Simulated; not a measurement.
## Stack of 2H-MoSe2 under Hf2CO2 MXene, upper layer turned by 180° in a perpendicular field

What dipole does a perpendicular field induce in the stack of 2H-MoSe2 under Hf2CO2 MXene, upper layer turned by 180°, and does the gap follow? A positive field points along +c.

Program: an electronic-structure code. Level of theory: plane-wave DFT, PBE-D3(BJ), built-in PAW. Results are calculated unless marked as measured.

## (1) The structure

The cell holds 8 atoms: 2 Se, 1 Mo, 2 O, 2 Hf and 1 C. Cell: a = 3.304 Å, b = 3.304 Å, c = 53.984 Å, α = 90.0°, β = 90.0°, γ = 120.0°. Regions: layer 1: 2H-MoSe2, 3 atoms (2 Se and 1 Mo); layer 2: Hf2CO2 MXene, 5 atoms (2 O, 2 Hf and 1 C). Vacuum lies along c.

As a file:

```cif
data_structure
_symmetry_space_group_name_H-M 'P 1'
_symmetry_Int_Tables_number 1
_cell_length_a 3.3045
_cell_length_b 3.3045
_cell_length_c 53.9840
_cell_angle_alpha 90.000
_cell_angle_beta 90.000
_cell_angle_gamma 120.000
_cell_volume 510.51
loop_
_atom_site_label
_atom_site_type_symbol
_atom_site_fract_x
_atom_site_fract_y
_atom_site_fract_z
_atom_site_occupancy
Se1 Se 0.33333 0.66667 0.39364 1
Mo2 Mo 0.00000 0.00000 0.42634 1
Se3 Se 0.33333 0.66667 0.45904 1
O4 O 0.00000 0.00000 0.51462 1
Hf5 Hf 0.66667 0.33333 0.53645 1
C6 C 0.33333 0.66667 0.56049 1
Hf7 Hf 0.00000 0.00000 0.58453 1
O8 O 0.66667 0.33333 0.60636 1
```

## (2) Relaxing the slab

The starting cell is a guess, so the in-plane lattice and the atoms are relaxed first, with the slab cut off from its images along the normal.

The input, input.yaml:

```yaml
crystal:
  lattice:
    - [3.3045, 0.0, 0.0]
    - [-1.65225, 2.8617809468, 0.0]
    - [0.0, 0.0, 53.9840104669]
  atoms:
    - { symbol: Se, position: [0.3333333333, 0.6666666667, 0.3936350748] }
    - { symbol: Mo, position: [0.0, 0.0, 0.4263397928] }
    - { symbol: Se, position: [0.3333333333, 0.6666666667, 0.4590445107] }
    - { symbol: O, position: [0.0, 0.0, 0.5146165213] }
    - { symbol: Hf, position: [0.6666666667, 0.3333333333, 0.5364511648] }
    - { symbol: C, position: [0.3333333333, 0.6666666667, 0.5604907232] }
    - { symbol: Hf, position: [0.0, 0.0, 0.5845302817] }
    - { symbol: O, position: [0.6666666667, 0.3333333333, 0.6063649252] }
  periodic: [true, true, false]
kpoints:
  mp_grid: { grid: [12, 12, 1] }
hamiltonian:
  xc: pbe
  dispersion: d3bj
scf:
  occupations: { method: fermi_dirac, width: 0.05 }
  convergence: { dr2_threshold: 1.0e-09 }
relax:
  f_tol: 0.004
  max_steps: 90
  cell: {}
output:
  write_potential: true
  write_density: true
  volumetric_format: npy
```

On the command line:

```sh
> dft run input.yaml --threads 4 --pin off --max-ram 6144MiB --backend cpu --events-out ev --progress --plain --runs-dir out
```

Numbers of over 12 decimals in the logs are rounded to 6 here.

The program printed:

```text
Warning: relax.cell: scf.convergence.dr2_threshold = 1e-9 eV is looser than the 1.73324228706e-10 eV advised for a relaxation that steers and ends on the stress (1e-10 eV for each atom of the cell: 8, times the square of relax.cell.stress_2d_tol = 0.05 N/m over 21.5 Å (the atoms' height at the walk's start and 5 Å past either face), 2.327e-2 GPa, over a crystal's default 0.05). What an SCF threshold leaves in a stress goes as its square root, and in the free energy as the threshold itself, and one threshold admits the most on a small cell: [figures from the program's tests cut] Set scf.convergence.dr2_threshold to 1.73324228706e-10 eV or tighter. [rest of the remark cut]
Engine: dft, aarch64-unknown-linux-gnu
Pseudopotentials: kind: paw
Pseudopotential: Se, paw, valence charge 16, recommended cutoff 420 eV (normal), Se.paw
Pseudopotential: Mo, paw, valence charge 14, recommended cutoff 420 eV (normal), Mo.paw
Pseudopotential: O, paw, valence charge 6, recommended cutoff 420 eV (normal), O.paw
Pseudopotential: Hf, paw, valence charge 26, recommended cutoff 420 eV (normal), Hf.paw
Pseudopotential: C, paw, valence charge 4, recommended cutoff 420 eV (normal), C.paw
Functional definition: PBE
  parameter kappa = 0.804
  parameter beta = 0.066725
  exchange = pbe_x(kappa = kappa, mu = beta*pi^2/3)
  correlation = pbe_c(beta = beta)
Crystal: 8 atoms, lattice volume = 510.514 Å³
Basis set: ecut = 420 eV, 10177 PW (Γ), exchange–correlation on 48×48×750 points (8 copies of the dense FFT grid, shifted against one another)
Bands: 69, of which v1, the nominal top of the filled ones, is band 57 counted from 1 (56 counted from 0)
Symmetry: 6 space group operations
Space group: P3m1 (ITA 156), of the structure as read, at distance tolerance 8.0e-5 Å
k-points: 19 of 144 (time reversal used)
Non-local potential: Se, projectors of the file, l = 0: 2, l = 1: 2, l = 2: 3, l = 3: 1
Non-local potential: Mo, projectors of the file, l = 0: 3, l = 1: 2, l = 2: 2, l = 3: 1
Non-local potential: O, projectors of the file, l = 0: 2, l = 1: 2, l = 2: 1
Non-local potential: Hf, projectors of the file, l = 0: 3, l = 1: 2, l = 2: 2, l = 3: 3
Non-local potential: C, projectors of the file, l = 0: 2, l = 1: 2, l = 2: 1
PAW form: soft (Blöchl's): semilocal exchange-correlation on the pseudo side does not see the compensation charge
PAW one-centre angular grid: Se, 590 points (default); XC on 64 Gauss nodes
PAW one-centre angular grid: Mo, 590 points (default); XC on 64 Gauss nodes
PAW one-centre angular grid: O, 110 points (default); XC on 64 Gauss nodes
PAW one-centre angular grid: Hf, 590 points (default); XC on 64 Gauss nodes
PAW one-centre angular grid: C, 110 points (default); XC on 64 Gauss nodes
Initial density: superposition of atomic densities (neutral atoms: chi_scale 0, normalization atom), corrected by the library's trained network
Initial wavefunctions: pseudopotential atomic-orbital guess
Functional: x = pbe(κ = 0.804, μ = 0.219515), c = pbe(β = 0.066725)
SCF iter   1: F=—  HF=-48732.276927 eV  |F-HF|=—  |Δ(HF+E_count)|=         —  Δρ=3.13e-3  dr2=5.13e-1  ethr=1.77e-3  ⟨swp⟩=12.3  Hψ=7567  notcnv=0  defer=20
preconditioner: auto → Resta (q_TF=auto, 2.125 Å⁻¹)  ε∞=2.4  [insulator: Δε(μ)=0.409 eV  Ē_g=11.680 eV  σ=0.050 eV  W_gap=0.97  n_scr=36 (ndim 8)  ℏωp=13.7 eV  f_vac=0.732  D(μ)=0.03/eV (n_scr^D=0)  ε∞_Penn≈2.4  vacuum switching on, ρ_ref=9.9e-3 e/Å³]
SCF iter   2: F=—  HF=-48732.941368 eV  |F-HF|=—  |Δ(HF+E_count)|=   6.64e-1  Δρ=1.23e-2  dr2=5.21e1  ethr=4.50e-4  ⟨swp⟩=4.7  Hψ=2449  notcnv=0  defer=90  recentre
preconditioner: auto → LDOS  [metal: Δε(μ)=0.046 eV  Ē_g=11.932 eV  σ=0.050 eV  W_gap=0.23  n_scr=36 (ndim 8)  ℏωp=13.7 eV  f_vac=0.732  D(μ)=4.95/eV (n_scr^D=22)  β→1.0]
SCF iter   3: F=—  HF=-48732.269570 eV  |F-HF|=—  |Δ(HF+E_count)|=   6.72e-1  Δρ=2.63e-3  dr2=4.30e-1  ethr=4.50e-4  ⟨swp⟩=4.0  Hψ=2146  notcnv=0  defer=83
SCF iter   4: F=—  HF=-48732.257451 eV  |F-HF|=—  |Δ(HF+E_count)|=   1.21e-2  Δρ=2.28e-3  dr2=2.87e-1  ethr=3.77e-4  ⟨swp⟩=1.8  Hψ=1645  notcnv=0  defer=89
SCF iter   5: F=—  HF=-48732.244362 eV  |F-HF|=—  |Δ(HF+E_count)|=   1.31e-2  Δρ=1.50e-3  dr2=5.60e-2  ethr=2.52e-4  ⟨swp⟩=2.2  Hψ=1585  notcnv=0  defer=91
SCF iter   6: F=—  HF=-48732.263115 eV  |F-HF|=—  |Δ(HF+E_count)|=   1.88e-2  Δρ=1.86e-3  dr2=8.74e-1  ethr=4.91e-5  ⟨swp⟩=2.9  Hψ=2189  notcnv=0  defer=107  recentre
SCF iter   7: F=—  HF=-48732.245532 eV  |F-HF|=—  |Δ(HF+E_count)|=   1.76e-2  Δρ=7.70e-4  dr2=1.25e-1  ethr=4.91e-5  ⟨swp⟩=1.4  Hψ=1291  notcnv=0  defer=107
SCF iter   8: F=—  HF=-48732.244407 eV  |F-HF|=—  |Δ(HF+E_count)|=   1.13e-3  Δρ=5.64e-4  dr2=7.40e-2  ethr=4.91e-5  ⟨swp⟩=1.1  Hψ=1308  notcnv=0  defer=107
SCF iter   9: F=—  HF=-48732.243481 eV  |F-HF|=—  |Δ(HF+E_count)|=   9.26e-4  Δρ=3.34e-4  dr2=3.16e-2  ethr=4.91e-5  ⟨swp⟩=1.2  Hψ=1242  notcnv=0  defer=107
SCF iter  10: F=—  HF=-48732.242985 eV  |F-HF|=—  |Δ(HF+E_count)|=   4.96e-4  Δρ=1.44e-4  dr2=4.25e-3  ethr=2.77e-5  ⟨swp⟩=1.3  Hψ=1529  notcnv=0  defer=103
SCF iter  11: F=—  HF=-48732.243053 eV  |F-HF|=—  |Δ(HF+E_count)|=   6.84e-5  Δρ=1.35e-4  dr2=4.96e-3  ethr=3.73e-6  ⟨swp⟩=1.6  Hψ=1296  notcnv=0  defer=103
SCF iter  12: F=—  HF=-48732.242941 eV  |F-HF|=—  |Δ(HF+E_count)|=   1.12e-4  Δρ=2.77e-5  dr2=8.94e-5  ethr=3.73e-6  ⟨swp⟩=1.1  Hψ=1243  notcnv=0  defer=103
SCF iter  13: F=—  HF=-48732.242991 eV  |F-HF|=—  |Δ(HF+E_count)|=   4.93e-5  Δρ=3.56e-5  dr2=1.31e-5  ethr=7.84e-8  ⟨swp⟩=2.7  Hψ=2110  notcnv=0  defer=103
SCF iter  14: F=—  HF=-48732.242983 eV  |F-HF|=—  |Δ(HF+E_count)|=   7.82e-6  Δρ=2.19e-5  dr2=1.04e-5  ethr=1.15e-8  ⟨swp⟩=2.5  Hψ=1706  notcnv=0  defer=103
SCF iter  15: F=—  HF=-48732.242989 eV  |F-HF|=—  |Δ(HF+E_count)|=   6.43e-6  Δρ=2.74e-5  dr2=5.41e-6  ethr=9.13e-9  ⟨swp⟩=3.1  Hψ=2468  notcnv=0  defer=103
SCF iter  16: F=—  HF=-48732.242662 eV  |F-HF|=—  |Δ(HF+E_count)|=   3.27e-4  Δρ=2.76e-6  dr2=7.55e-8  ethr=4.75e-9  ⟨swp⟩=2.7  Hψ=2118  notcnv=0  defer=103
SCF iter  17: F=—  HF=-48732.242662 eV  |F-HF|=—  |Δ(HF+E_count)|=   9.12e-9  Δρ=3.26e-6  dr2=9.56e-8  ethr=6.62e-11  ⟨swp⟩=3.9  Hψ=3103  notcnv=0  defer=103
SCF iter  18: F=—  HF=-48732.242662 eV  |F-HF|=—  |Δ(HF+E_count)|=   1.38e-8  Δρ=1.29e-6  dr2=2.25e-8  ethr=6.62e-11  ⟨swp⟩=2.8  Hψ=2409  notcnv=0  defer=103
SCF iter  19: F=—  HF=-48732.242662 eV  |F-HF|=—  |Δ(HF+E_count)|=   1.06e-8  Δρ=3.40e-7  dr2=1.62e-9  ethr=1.97e-11  ⟨swp⟩=2.9  Hψ=2118  notcnv=0  defer=103
[...]
relax step   6: F+E_penalty+E_count = -48733.36087893 eV  Δ(F+E_penalty+E_count) = -3.328e-4 eV  max|allowed force component| = 4.812e-2 eV/Å  Δτ_max = 0.0037 Å  P = -0.332 N/m  Ω = 499.255 Å³  energy of the carried Pulay correction = +4.898e-3 eV  fix = [c, alpha, beta]  reactions: c -0.000 N/m  (9 SCF iters, accepted)
relax step   7: F+E_penalty+E_count = -48733.36171130 eV  Δ(F+E_penalty+E_count) = -8.324e-4 eV  max|allowed force component| = 1.597e-2 eV/Å  Δτ_max = 0.0446 Å  P = -0.086 N/m  Ω = 499.032 Å³  energy of the carried Pulay correction = +4.996e-3 eV  fix = [c, alpha, beta]  reactions: c -0.000 N/m  (14 SCF iters, accepted)
relax step   8: F+E_penalty+E_count = -48733.36186962 eV  Δ(F+E_penalty+E_count) = -1.583e-4 eV  max|allowed force component| = 4.607e-3 eV/Å  Δτ_max = 0.0110 Å  P = +0.018 N/m  Ω = 498.837 Å³  energy of the carried Pulay correction = +5.082e-3 eV  fix = [c, alpha, beta]  reactions: c +0.000 N/m  (11 SCF iters, accepted)
relax step   9: F+E_penalty+E_count = -48733.36185862 eV  Δ(F+E_penalty+E_count) = +1.100e-5 eV  max|allowed force component| = 1.282e-3 eV/Å  Δτ_max = 0.0010 Å  P = +0.001 N/m  Ω = 498.866 Å³  energy of the carried Pulay correction = +5.069e-3 eV  fix = [c, alpha, beta]  reactions: c +0.000 N/m  (9 SCF iters, accepted)
relax step  10: F+E_penalty+E_count = -48733.35739567 eV  Δ(F+E_penalty+E_count) = +4.463e-3 eV  max|allowed force component| = 1.773e-3 eV/Å  Δτ_max = 0.0000 Å  P = -0.088 N/m  Ω = 498.866 Å³  fix = [c, alpha, beta]  reactions: c -0.000 N/m  stress off target by 8.77e-2 N/m on what of the cell is left free  SCF on the basis re-selected at this cell (its energy is not comparable with the rows above)  (7 SCF iters)
relax step  11: F+E_penalty+E_count = -48733.35747576 eV  Δ(F+E_penalty+E_count) = -8.009e-5 eV  max|allowed force component| = 1.780e-3 eV/Å  Δτ_max = 0.0005 Å  P = -0.008 N/m  Ω = 498.704 Å³  energy of the carried Pulay correction = +7.159e-5 eV  fix = [c, alpha, beta]  reactions: c -0.000 N/m  (7 SCF iters, accepted)
iter 1 solved again at ethr=3.02e-7 eV; its pass at ethr=3.10e-3 eV (dr2=3.44e-4 eV) is discarded
SCF iter   1: F=—  HF=-48733.357759 eV  |F-HF|=—  |Δ(HF+E_count)|=         —  Δρ=1.93e-6  dr2=1.78e-8  ethr=3.02e-7  ⟨swp⟩=6.8  Hψ=14096  notcnv=0
eigensolver tolerance schedule: the retry pair's looser diagonalisation over-reported the residual by 19363.86 of it (diagonalisation noise at an unbounded share of the residual, at the tolerance the schedule requests for it); recorded, not acted on — ethr = c·dr2/N_el stays at c = 1.0e-1
SCF iter   2: F=—  HF=-48733.357420 eV  |F-HF|=—  |Δ(HF+E_count)|=   3.39e-4  Δρ=1.30e-6  dr2=2.11e-8  ethr=1.56e-11  ⟨swp⟩=7.3  Hψ=6630  notcnv=0
SCF iter   3: F=—  HF=-48733.357420 eV  |F-HF|=—  |Δ(HF+E_count)|=   3.12e-9  Δρ=8.21e-7  dr2=3.21e-9  ethr=1.56e-11  ⟨swp⟩=2.8  Hψ=1624  notcnv=0
SCF iter   4: F=—  HF=-48733.357420 eV  |F-HF|=—  |Δ(HF+E_count)|=  1.02e-10  Δρ=5.47e-7  dr2=2.05e-9  ethr=2.82e-12  ⟨swp⟩=3.1  Hψ=2174  notcnv=0
SCF iter   5: F=-48733.357420 eV  HF=-48733.357420 eV  |F-HF|=1.00e-9  |Δ(HF+E_count)|=  9.24e-10  Δρ=2.94e-7  dr2=5.56e-10  ethr=1.00e-12  ⟨swp⟩=17.5  Hψ=13652  notcnv=0
SCF 12 converged in 5 iterations: F = -48733.357420 eV  dr2 = 5.56e-10
relax step  12: F+E_penalty+E_count = -48733.35741964 eV  Δ(F+E_penalty+E_count) = +5.612e-5 eV  max|allowed force component| = 1.808e-3 eV/Å  Δτ_max = 0.0000 Å  P = -0.009 N/m  Ω = 498.704 Å³  fix = [c, alpha, beta]  reactions: c -0.000 N/m  stress off target by 8.51e-3 N/m on what of the cell is left free  SCF on the basis re-selected at this cell (its energy is not comparable with the rows above)  (5 SCF iters)
basis re-selected at this cell: Δ(F+E_penalty+E_count) = +5.612e-5 eV, ΔP = -0.001 N/m vs the last step (what re-selecting the basis moved, of the pressure what is left beyond the Pulay correction that the steps carried, after the strain that the cell walked since its last selection, with what the two solves' SCF thresholds leave and, on support functions, any second-order correction that the steps lacked; it is no m [...]
WARN: The output density's exchange-correlation potential varies sharply where the density is thin. Do not read a vacuum level from v_tot or v_xc, or from such a field of the output density. On a cell that repeats whose density bears no net charge and no dipole along the vacuum's axis use v_es (v_loc + v_h of the components); under efield.dipole_correction with no amplitude use v_es + v_field, which holds any externa [...]
SCF converged after 5 iterations
Free energy (F): -48733.357420 eV
Harris-Foulkes:  -48733.357420 eV  (|F-HF|=1.00e-9)
Internal energy: -48733.357408 eV  (E = F + TS)
E sigma→0 (E₀):  -48733.357414 eV
Entropy (-TS):   -0.000012 eV (-0.001 meV/atom)
Fermi energy:    -4.838657 eV
--- Per-component energies (eV) ---
  E_band       = -3073.363364
  E_kinetic    = 1962.652354
  E_local      = -1193805.377939  (includes V_loc(G=0)·N_el)
  E_nonlocal   = -3412.018589
  E_hartree    = 595163.099399
  E_xc         = -1189.402008
  E_vxc        = -1208.066599  (∫ρ·V_xc dr)
  E_paw        = -21294.084905  (= ΣΔE_a)
  E_vpaw       = 3063.245615  (= ΣTr[D̂ρ^β])
  E_aug_tail   = 0.003744  (compensation charges beyond the density's cutoff)
  E_ewald      = 573844.066567
  E_disp       = -2.296032  (pairwise vdW)
  E_smearing   = -0.000012  (= −TS)
  E_closure    = 0.000000  (closes the sum)
  Σ components = -48733.357420   (vs F -48733.357420, Δ=0.00e0)
--- Forces (eV/Å), atoms counted from 1 ---
  atom   1  Se     0.00000000     0.00000000    -0.00018938
  atom   2  Mo     0.00000000    -0.00000000    -0.00008745
  atom   3  Se     0.00000000     0.00000000     0.00022471
  atom   4  O      0.00000000     0.00000000     0.00140866
  atom   5  Hf     0.00000000     0.00000000    -0.00180850
  atom   6  C      0.00000000    -0.00000000     0.00008029
  atom   7  Hf    -0.00000000    -0.00000000     0.00162793
  atom   8  O      0.00000000    -0.00000000    -0.00125707
  max |Σ_I F_I| component: 8.03e-7 eV/Å
--- 2D stress c σ (N/m, compression-positive) ---
       -0.008512       0.000000      -0.000000
       -0.000000      -0.008512      -0.000000
       -0.000000      -0.000000      -0.000000
  P = ½ c Tr σ = -0.0085 N/m
--- Band table (eV; the first three rows and the last of 19) ---
  k-point 0: bands = [... 53 lower, -6.3135, -5.5566, -5.3945, -5.3945, -3.1409, -3.1409, -2.7733, -2.2799, ... 8 higher]
  k-point 1: bands = [... 53 lower, -6.1726, -5.9817, -5.6506, -5.5837, -3.2015, -2.8208, -2.6426, -2.5581, ... 8 higher]
  k-point 2: bands = [... 53 lower, -6.4437, -6.2198, -6.1038, -5.7689, -3.5800, -3.1542, -2.8394, -2.5624, ... 8 higher]
  k-point 18: bands = [... 53 lower, -7.8234, -7.7832, -7.4641, -5.2432, -3.6308, -2.8283, -2.8053, -2.0933, ... 8 higher]
  the weakly bound empty levels are not read free of the cell's end (no_gap_told)
--- Relaxed structure (10 steps of the walk, 9 accepted, 2 SCFs on fresh bases) ---
  F+E_penalty+E_count = -48733.35741964 eV   max|allowed force component| = 1.808e-3 eV/Å   (the final SCF, on the basis selected at the relaxed cell)
  cell:  # Å, volume = 498.7042 Å³
    - [3.266056, 0, 0]
    - [-1.633028, 2.828487, 0]
    - [0, 0, 53.9840104669]
  atoms:
    - { symbol: Se, position: [0.333333, 0.666667, 0.399401] }
    - { symbol: Mo, position: [-8.3841453041104e-18, -3.238150488543883e-17, 0.430524] }
    - { symbol: Se, position: [0.333333, 0.666667, 0.461602] }
    - { symbol: O, position: [-1.686179451661679e-17, -3.23815048854374e-17, 0.515295] }
    - { symbol: Hf, position: [0.666667, 0.333333, 0.532503] }
    - { symbol: C, position: [0.333333, 0.666667, 0.557963] }
    - { symbol: Hf, position: [-2.118388450136559e-17, -3.23815048854374e-17, 0.583422] }
    - { symbol: O, position: [0.666667, 0.333333, 0.600762] }
```

Wall time 11 min (4 threads of Arm Neoverse N1, shared host); peak memory 1.5 GiB; 39 min of CPU time.

Step by step:

```tsv
step	energy less that of the first step (eV)	largest force component (eV/Å)	volume (Å³)
1	0.0000	4.4070	510.51
2	-0.6389	3.5341	498.43
3	-1.0859	0.3587	506.71
4	-1.0738	0.5104	492.17
5	-1.1179	0.0603	499.41
6	-1.1182	0.0481	499.25
7	-1.1190	0.0160	499.03
8	-1.1192	0.0046	498.84
9	-1.1192	0.0013	498.87
10*	-1.1147	0.0018	498.87
11	-1.1148	0.0018	498.70
12*	-1.1148	0.0018	498.70
```

Relaxation steps marked * repeat the geometry before them on a plane-wave basis chosen anew for their cell, so energy and pressure can jump there. Relaxation step 4 was tried and not accepted.

Forces are held to the 6 operations that the run works with; a distortion that breaks them can't arise in this run.

```tsv
cell as run	before	after	change
a (Å)	3.304	3.266	-1.2 %
b (Å)	3.304	3.266	-1.2 %
```

The atoms that moved most (Å, along periodic axes as changes of fractional coordinates times the final cell, across vacuum about the mean position):

```tsv
atom	dx	dy	dz	length
Se1	0.000	0.000	0.311	0.311
O8	0.000	0.000	-0.302	0.302
Mo2	0.000	0.000	0.226	0.226
Hf5	0.000	0.000	-0.213	0.213
Se3	0.000	0.000	0.138	0.138
C6	0.000	0.000	-0.136	0.136
Hf7	0.000	0.000	-0.060	0.060
O4	0.000	0.000	0.037	0.037
```

The lattice constant a goes from 3.304 to 3.266 Å.

[end of part 1 of 2]

[Logs are printed without paths, hosts, clocks, repeated set-up lines and the standing remarks that a program may print on its own settings, such as how far it seeks lower states.]

[Hosts, paths, dates, database ids (printed as entryN), source tags and the programs' standing remarks are cut or masked in the printed files.]

[Maps of the electrostatic potential energy from the program leave out the sawtooth potential of an applied field or a dipole correction, so their vacuum need not be flat; planar profiles and work functions include it.]
